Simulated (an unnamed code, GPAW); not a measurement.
# Work function of a 9-layer slab of Mo(100) at several levels, part 2 of 3

Wanted: work functions and dipole of a 9-layer slab of Mo(100).

GPAW 26.7.0 and the unnamed code; unnamed-code plane waves; slab in vacuum with a dipole correction, relaxation (the session's first sound run).

So far, upper work function (eV): step 2 (relaxing the atoms) 3.88.

## 3. Plane waves, PBE

The work function is the vacuum plateau of the electrostatic potential less the Fermi level; a dipole layer lets the two faces have plateaus of their own.

This step: GPAW, PAW setups; slab in vacuum (GPAW 26.7.0).

File run.py:

```python
import json
import numpy as np
from ase import Atoms
from gpaw import GPAW, PW

slab = Atoms(
    ['Mo', 'Mo', 'Mo', 'Mo', 'Mo', 'Mo', 'Mo', 'Mo', 'Mo'],
    positions=[
        [0.00000, 0.00000, 8.00000],
        [1.57500, 1.57500, 9.57500],
        [0.00000, 0.00000, 11.15000],
        [1.57500, 1.57500, 12.72500],
        [0.00000, 0.00000, 14.30269],
        [1.57500, 1.57500, 15.89322],
        [0.00000, 0.00000, 17.46203],
        [1.57500, 1.57500, 19.09374],
        [-0.00000, 0.00000, 20.48468]],
    cell=[[3.15, 0.0, 0.0], [0.0, 3.15, 0.0], [0.0, 0.0, 28.6]],
    pbc=[True, True, False])

slab.calc = GPAW(mode=PW(400), xc='PBE', kpts={'size': (10, 10, 1), 'gamma': True},
                 occupations={'name': 'fermi-dirac', 'width': 0.1}, nbands='160%',
                 convergence={'density': 1e-05}, maxiter=200,
                 poissonsolver={'dipolelayer': 'xy'},
                 symmetry={'tolerance': 1e-3}, txt='slab.txt')
result = {}
energy = slab.get_potential_energy()
fermi = slab.calc.get_fermi_level()
v = slab.calc.get_electrostatic_potential().mean((0, 1)) - fermi
n = slab.calc.get_pseudo_density().mean((0, 1))
L = slab.cell[2, 2]
z = np.arange(len(v)) * L / len(v)
low, high = slab.positions[:, 2].min(), slab.positions[:, 2].max()
below, above = np.interp([low - 5.8, high + 5.8], z, v)
slopes = [np.interp(x, z, np.gradient(v, z)) for x in (low - 5.8, high + 5.8)]
eps = np.array([[slab.calc.get_eigenvalues(k, s) for k in range(len(slab.calc.get_ibz_k_points()))]
                for s in range(slab.calc.get_number_of_spins())]) - fermi
top, bottom = eps[eps < 0].max(), eps[eps > 0].min()
dipole = slab.get_dipole_moment()[2]
print(f'energy {energy:.4f} eV, Fermi level {fermi:.4f} eV, dipole {dipole:.5f} e A')
print(f'potential 5.8 A off the faces, from the Fermi level: lower {below:.4f} eV, upper {above:.4f} eV')
print(f'slope of the potential there: lower {slopes[0]:.5f}, upper {slopes[1]:.5f} eV/A')
print(f'nearest levels on the mesh: {top:.4f} and {bottom:.4f} eV')
print('magnetic moment', round(slab.get_magnetic_moment(), 3))
result.update(energy=energy, fermi=fermi, dipole=dipole, below=below, above=above, slopes=slopes, edges=[top, bottom],
              z=z.tolist(), v=v.tolist(), n=n.tolist(), positions=slab.positions.tolist(),
              forces=slab.get_forces(apply_constraint=False).tolist(), moments=slab.get_magnetic_moments().tolist())
json.dump(result, open('result.json', 'w'))
```

The run is started by

```bash
$ OMP_NUM_THREADS=1 OPENBLAS_NUM_THREADS=1 python run.py
```

Output:

```text
energy -96.9715 eV, Fermi level 4.7645 eV, dipole 0.00356 e A
potential 5.8 A off the faces, from the Fermi level: lower 3.9365 eV, upper 3.8721 eV
slope of the potential there: lower -0.00039, upper 0.00038 eV/A
nearest levels on the mesh: -0.0156 and 0.0050 eV
magnetic moment 0.0
```

Numbers from this step:

| Item | Value |
| --- | --- |
| dipole along the normal | 0.003561 e·Å |
| levels nearest the Fermi level on the mesh | -0.01556, 0.005050 eV from the Fermi level |
| upper work function | 3.872 eV |
| lower work function | 3.936 eV |

The electrostatic potential energy of an electron (without an applied field's), less the Fermi level, planar mean oscillates, so the rows of the table below give means over windows of 1.59 Å about each position, cut where the curve ends. Its maxima inside the range that stand out by 2 % of the span (Å: eV): 8.8: -7.36, 10.4: -7.90, 12.0: -7.87, 13.6: -7.88, 15.1: -7.68, 16.6: -7.94, 18.3: -7.11, 19.8: -10.6. Its minima: 8.1: -19.0, 9.5: -19.5, 11.1: -19.7, 12.7: -19.7, 14.3: -19.8, 15.9: -19.7, 17.5: -19.6, 19.1: -19.8, 20.4: -19.4.

The electrostatic potential energy of an electron (without an applied field's), less the Fermi level, planar mean by z; means over each step:

```tsv
z (Å)	electrostatic potential energy of an electron (without an applied field's), less the Fermi level, planar mean (eV)
0.80	3.93
2.39	3.94
3.98	3.93
5.57	3.64
7.16	-4.55
8.75	-13.2
10.34	-13.6
11.93	-13.6
13.52	-13.5
15.11	-13.3
16.70	-13.6
18.29	-12.8
19.88	-15.5
21.47	-2.75
23.06	3.67
24.65	3.87
26.24	3.87
27.83	3.87
```

The pseudo valence density, planar mean oscillates, so the rows of the table below give means over windows of 1.48 Å about each position, cut where the curve ends. Its maxima inside the range that stand out by 2 % of the span (Å: e/Å³): 8.1: 1.43, 9.5: 1.45, 11.2: 1.42, 12.7: 1.46, 14.4: 1.39, 15.9: 1.46, 17.4: 1.41, 19.1: 1.47, 20.5: 1.43. Its minima: 8.7: 0.507, 10.4: 0.483, 11.9: 0.493, 13.6: 0.485, 15.0: 0.478, 16.7: 0.493, 18.2: 0.451, 19.7: 0.644.

The pseudo valence density, planar mean by z; means over each step:

z (Å), pseudo valence density, planar mean (e/Å³) and a bar:
```
     3.70       0.00 
     5.18       0.00 
     6.66       0.10 ###
     8.14       0.88 ##########################
     9.62       0.92 ###########################
    11.10       0.92 ###########################
    12.58       0.92 ###########################
    14.06       0.91 ###########################
    15.54       0.90 ###########################
    17.02       0.89 ###########################
    18.50       0.84 #########################
    19.98       1.01 ##############################
    21.46       0.28 ########
    22.94       0.01 
    24.42       0.00 
    25.90       0.00
```

Force by atom:

```tsv
atom	x (eV/Å)	y (eV/Å)	z (eV/Å)	size
Mo1	0.00	0.00	1.31	1.31
Mo2	0.00	0.00	-1.27	1.27
Mo3	0.00	0.00	-0.23	0.23
Mo4	0.00	0.00	0.20	0.20
Mo5	0.00	0.00	0.00	0.00
Mo6	0.00	0.00	0.00	0.00
Mo7	0.00	0.00	0.01	0.01
Mo8	0.00	0.00	-0.03	0.03
Mo9	0.00	0.00	0.02	0.02
```

The potential is flat to 3.9e-4 eV/Å where it is read, so the vacuum is wide enough. The geometry is the other program's minimum; here the largest force on a free atom is 0.032 eV/Å.

## 4. Self-consistent run: xc = "revPBE"

The same geometry under revPBE, to see how far the functional moves the levels against the vacuum.

run.py: that of step 3 with these lines changed.

```diff
@@ -20,3 +20,3 @@
 
-slab.calc = GPAW(mode=PW(400), xc='PBE', kpts={'size': (10, 10, 1), 'gamma': True},
+slab.calc = GPAW(mode=PW(400), xc='revPBE', kpts={'size': (10, 10, 1), 'gamma': True},
                  occupations={'name': 'fermi-dirac', 'width': 0.1}, nbands='160%',
```

Output:

```text
energy -93.1044 eV, Fermi level 4.8633 eV, dipole 0.00383 e A
potential 5.8 A off the faces, from the Fermi level: lower 3.7846 eV, upper 3.7153 eV
slope of the potential there: lower -0.00044, upper 0.00043 eV/A
nearest levels on the mesh: -0.0027 and 0.0047 eV
magnetic moment 0.0
```

This step gave:

```
dipole along the normal                    : 0.003830 e·Å
levels nearest the Fermi level on the mesh : -0.002689, 0.004697 eV from the Fermi level
upper work function                        : 3.715 eV
lower work function                        : 3.785 eV
```

The electrostatic potential energy of an electron (without an applied field's), less the Fermi level, planar mean oscillates, so the rows of the table below give means over windows of 1.59 Å about each position, cut where the curve ends. Its maxima inside the range that stand out by 2 % of the span (Å: eV): 8.8: -7.42, 10.4: -7.96, 12.0: -7.92, 13.6: -7.93, 15.1: -7.74, 16.6: -7.99, 18.3: -7.16, 19.8: -10.7. Its minima: 8.1: -19.1, 9.5: -19.6, 11.1: -19.8, 12.7: -19.7, 14.3: -19.8, 15.9: -19.7, 17.5: -19.7, 19.1: -19.8, 20.4: -19.5.

The electrostatic potential energy of an electron (without an applied field's), less the Fermi level, planar mean by z; means over each step:

z (Å), electrostatic potential energy of an electron (without an applied field's), less the Fermi level, planar mean (eV) and a bar from the least value:
```
     0.80        3.8 ##############################
     2.39        3.8 ##############################
     3.98        3.8 ##############################
     5.57        3.5 ##############################
     7.16       -4.6 #################
     8.75      -13.2 ####
    10.34      -13.6 ###
    11.93      -13.6 ###
    13.52      -13.6 ###
    15.11      -13.4 ###
    16.70      -13.6 ###
    18.29      -12.9 ####
    19.88      -15.6 
    21.47       -2.8 ####################
    23.06        3.5 ##############################
    24.65        3.7 ##############################
    26.24        3.7 ##############################
    27.83        3.7 ##############################
```

The pseudo valence density, planar mean oscillates, so the rows of the table below give means over windows of 1.48 Å about each position, cut where the curve ends. Its maxima inside the range that stand out by 2 % of the span (Å: e/Å³): 8.1: 1.43, 9.5: 1.45, 11.2: 1.42, 12.7: 1.46, 14.4: 1.39, 15.9: 1.46, 17.4: 1.41, 19.1: 1.47, 20.5: 1.43. Its minima: 8.7: 0.507, 10.4: 0.482, 11.9: 0.492, 13.6: 0.484, 15.0: 0.478, 16.7: 0.493, 18.2: 0.450, 19.7: 0.643.

Table of pseudo valence density, planar mean by z; means over each step:

```tsv
z (Å)	pseudo valence density, planar mean (e/Å³)
3.70	1.3e-4
5.18	0.00303
6.66	0.0973
8.14	0.885
9.62	0.920
11.10	0.920
12.58	0.918
14.06	0.910
15.54	0.898
17.02	0.895
18.50	0.844
19.98	1.01
21.46	0.278
22.94	0.00648
24.42	2.7e-4
25.90	1.2e-5
```

Force by atom:

```tsv
atom	x (eV/Å)	y (eV/Å)	z (eV/Å)	size
Mo1	0.00	0.00	1.15	1.15
Mo2	0.00	0.00	-1.28	1.28
Mo3	0.00	0.00	-0.23	0.23
Mo4	0.00	0.00	0.20	0.20
Mo5	0.00	0.00	0.00	0.00
Mo6	0.00	0.00	0.00	0.00
Mo7	0.00	0.00	0.01	0.01
Mo8	0.00	0.00	-0.05	0.05
Mo9	0.00	0.00	0.19	0.19
```

The upper face's work function is 3.715 eV, against 3.872 eV in the first plane-wave PBE run at this geometry.

## 5. Self-consistent run: xc = "vdW-DF2"

The same geometry under vdW-DF2, to see how far the functional moves the levels against the vacuum (the van der Waals functionals take revPBE setups).

run.py: that of step 4 with these lines changed.

```diff
@@ -20,3 +20,3 @@
 
-slab.calc = GPAW(mode=PW(400), xc='revPBE', kpts={'size': (10, 10, 1), 'gamma': True},
+slab.calc = GPAW(mode=PW(400), xc='vdW-DF2', kpts={'size': (10, 10, 1), 'gamma': True},
                  occupations={'name': 'fermi-dirac', 'width': 0.1}, nbands='160%',
```

Output:

```text
energy -831.9158 eV, Fermi level 4.6658 eV, dipole 0.00237 e A
potential 5.8 A off the faces, from the Fermi level: lower 4.3724 eV, upper 4.3299 eV
slope of the potential there: lower -0.00056, upper 0.00057 eV/A
nearest levels on the mesh: -0.0157 and 0.0019 eV
magnetic moment 0.0
```

Numbers from this step:

| Property | Result |
| --- | --- |
| dipole along the normal | 0.002366 e·Å |
| levels nearest the Fermi level on the mesh | -0.01568, 0.001875 eV from the Fermi level |
| upper work function | 4.330 eV |
| lower work function | 4.372 eV |

The upper face's work function is 4.330 eV, against 3.872 eV in the first plane-wave PBE run at this geometry.

## 6. OptPBE vdW: xc = "optPBE-vdW"

The same geometry under optPBE-vdW, to see how far the functional moves the levels against the vacuum (the van der Waals functionals take revPBE setups).

run.py: that of step 5 with these lines changed.

```diff
@@ -20,3 +20,3 @@
 
-slab.calc = GPAW(mode=PW(400), xc='vdW-DF2', kpts={'size': (10, 10, 1), 'gamma': True},
+slab.calc = GPAW(mode=PW(400), xc='optPBE-vdW', kpts={'size': (10, 10, 1), 'gamma': True},
                  occupations={'name': 'fermi-dirac', 'width': 0.1}, nbands='160%',
```

Output:

```text
energy -217.8100 eV, Fermi level 4.6498 eV, dipole 0.00282 e A
potential 5.8 A off the faces, from the Fermi level: lower 4.1674 eV, upper 4.1166 eV
slope of the potential there: lower -0.00062, upper 0.00063 eV/A
nearest levels on the mesh: -0.0083 and 0.0100 eV
magnetic moment 0.0
```

This step gave:

- dipole along the normal: 0.002816 e·Å
- levels nearest the Fermi level on the mesh: -0.008278, 0.01005 eV from the Fermi level
- upper work function: 4.117 eV
- lower work function: 4.167 eV

The upper face's work function is 4.117 eV, against 3.872 eV in the first plane-wave PBE run at this geometry.

## 7. Self-consistent run: xc = "RPBE"

The same geometry under RPBE, to see how far the functional moves the levels against the vacuum.

run.py: that of step 6 with these lines changed.

```diff
@@ -20,3 +20,3 @@
 
-slab.calc = GPAW(mode=PW(400), xc='optPBE-vdW', kpts={'size': (10, 10, 1), 'gamma': True},
+slab.calc = GPAW(mode=PW(400), xc='RPBE', kpts={'size': (10, 10, 1), 'gamma': True},
                  occupations={'name': 'fermi-dirac', 'width': 0.1}, nbands='160%',
```

Output:

```text
energy -92.0746 eV, Fermi level 4.8857 eV, dipole 0.00375 e A
potential 5.8 A off the faces, from the Fermi level: lower 3.7622 eV, upper 3.6944 eV
slope of the potential there: lower -0.00047, upper 0.00045 eV/A
nearest levels on the mesh: -0.0019 and 0.0047 eV
magnetic moment 0.0
```

Numbers from this step:

```
dipole along the normal                    : 0.003748 e·Å
levels nearest the Fermi level on the mesh : -0.001912, 0.004714 eV from the Fermi level
upper work function                        : 3.694 eV
lower work function                        : 3.762 eV
```

The upper face's work function is 3.694 eV, against 3.872 eV in the first plane-wave PBE run at this geometry.

## 8. Self-consistent run: xc = "LDA"

The same geometry under LDA, to see how far the functional moves the levels against the vacuum.

run.py: that of step 7 with these lines changed.

```diff
@@ -20,3 +20,3 @@
 
-slab.calc = GPAW(mode=PW(400), xc='RPBE', kpts={'size': (10, 10, 1), 'gamma': True},
+slab.calc = GPAW(mode=PW(400), xc='LDA', kpts={'size': (10, 10, 1), 'gamma': True},
                  occupations={'name': 'fermi-dirac', 'width': 0.1}, nbands='160%',
```

Output:

```text
energy -107.4714 eV, Fermi level 4.4722 eV, dipole 0.00329 e A
potential 5.8 A off the faces, from the Fermi level: lower 4.2540 eV, upper 4.1945 eV
slope of the potential there: lower -0.00032, upper 0.00031 eV/A
nearest levels on the mesh: -0.0164 and 0.0025 eV
magnetic moment 0.0
```

This step gave:

* dipole along the normal: 0.003291 e·Å
* levels nearest the Fermi level on the mesh: -0.01643, 0.002506 eV from the Fermi level
* upper work function: 4.194 eV
* lower work function: 4.254 eV

The electrostatic potential energy of an electron (without an applied field's), less the Fermi level, planar mean oscillates, so the rows of the table below give means over windows of 1.59 Å about each position, cut where the curve ends. Its maxima inside the range that stand out by 2 % of the span (Å: eV): 8.8: -7.07, 10.4: -7.61, 12.0: -7.57, 13.6: -7.58, 15.1: -7.39, 16.6: -7.64, 18.3: -6.81, 19.8: -10.3. Its minima: 8.1: -18.8, 9.5: -19.3, 11.1: -19.5, 12.7: -19.5, 14.3: -19.5, 15.9: -19.4, 17.5: -19.4, 19.1: -19.5, 20.4: -19.2.

Electrostatic potential energy of an electron (without an applied field's), less the Fermi level, planar mean against z; means over each step:

```tsv
z (Å)	electrostatic potential energy of an electron (without an applied field's), less the Fermi level, planar mean (eV)
0.80	4.25
2.39	4.25
3.98	4.25
5.57	3.97
7.16	-4.28
8.75	-12.9
10.34	-13.3
11.93	-13.3
13.52	-13.3
15.11	-13.1
16.70	-13.3
18.29	-12.6
19.88	-15.3
21.47	-2.47
23.06	3.99
24.65	4.19
26.24	4.19
27.83	4.20
```

The upper face's work function is 4.194 eV, against 3.872 eV in the first plane-wave PBE run at this geometry.

## 9. Real-space grid: mode = "fd"

A real-space grid is a second complete basis, so it checks the plane-wave result.

run.py: that of step 8 with these lines changed.

```diff
@@ -3,3 +3,3 @@
 from ase import Atoms
-from gpaw import GPAW, PW
+from gpaw import GPAW
 
@@ -20,3 +20,3 @@
 
-slab.calc = GPAW(mode=PW(400), xc='LDA', kpts={'size': (10, 10, 1), 'gamma': True},
+slab.calc = GPAW(mode='fd', h=0.18, xc='PBE', kpts={'size': (10, 10, 1), 'gamma': True},
                  occupations={'name': 'fermi-dirac', 'width': 0.1}, nbands='160%',
```

Output:

```text
energy -97.3043 eV, Fermi level -3.9036 eV, dipole 0.00360 e A
potential 5.8 A off the faces, from the Fermi level: lower 3.9363 eV, upper 3.8706 eV
slope of the potential there: lower -0.00026, upper 0.00025 eV/A
nearest levels on the mesh: -0.0157 and 0.0046 eV
magnetic moment 0.0
```

Numbers from this step:

```
dipole along the normal                    : 0.003599 e·Å
levels nearest the Fermi level on the mesh : -0.01574, 0.004648 eV from the Fermi level
upper work function                        : 3.871 eV
lower work function                        : 3.936 eV
```

The upper face's work function is 3.871 eV, against 3.872 eV in the first plane-wave PBE run at this geometry.

## 10. All levels side by side

The runs compared:

```tsv
no.	run	upper work function (eV)	lower work function (eV)
1	pw	3.872	3.936
2	revPBE	3.715	3.785
3	vdW DF2	4.330	4.372
4	optPBE vdW	4.117	4.167
5	RPBE	3.694	3.762
6	LDA	4.194	4.254
7	fd	3.871	3.936
```

(Continued in part 3 of 3.)

[Logs are printed without paths, hosts, clocks, repeated set-up lines and the standing remarks that a program may print on its own settings, such as how far it seeks lower states.]

[Hosts, paths, dates, database ids (printed as entryN), source tags and the programs' standing remarks are cut or masked in the printed files.]
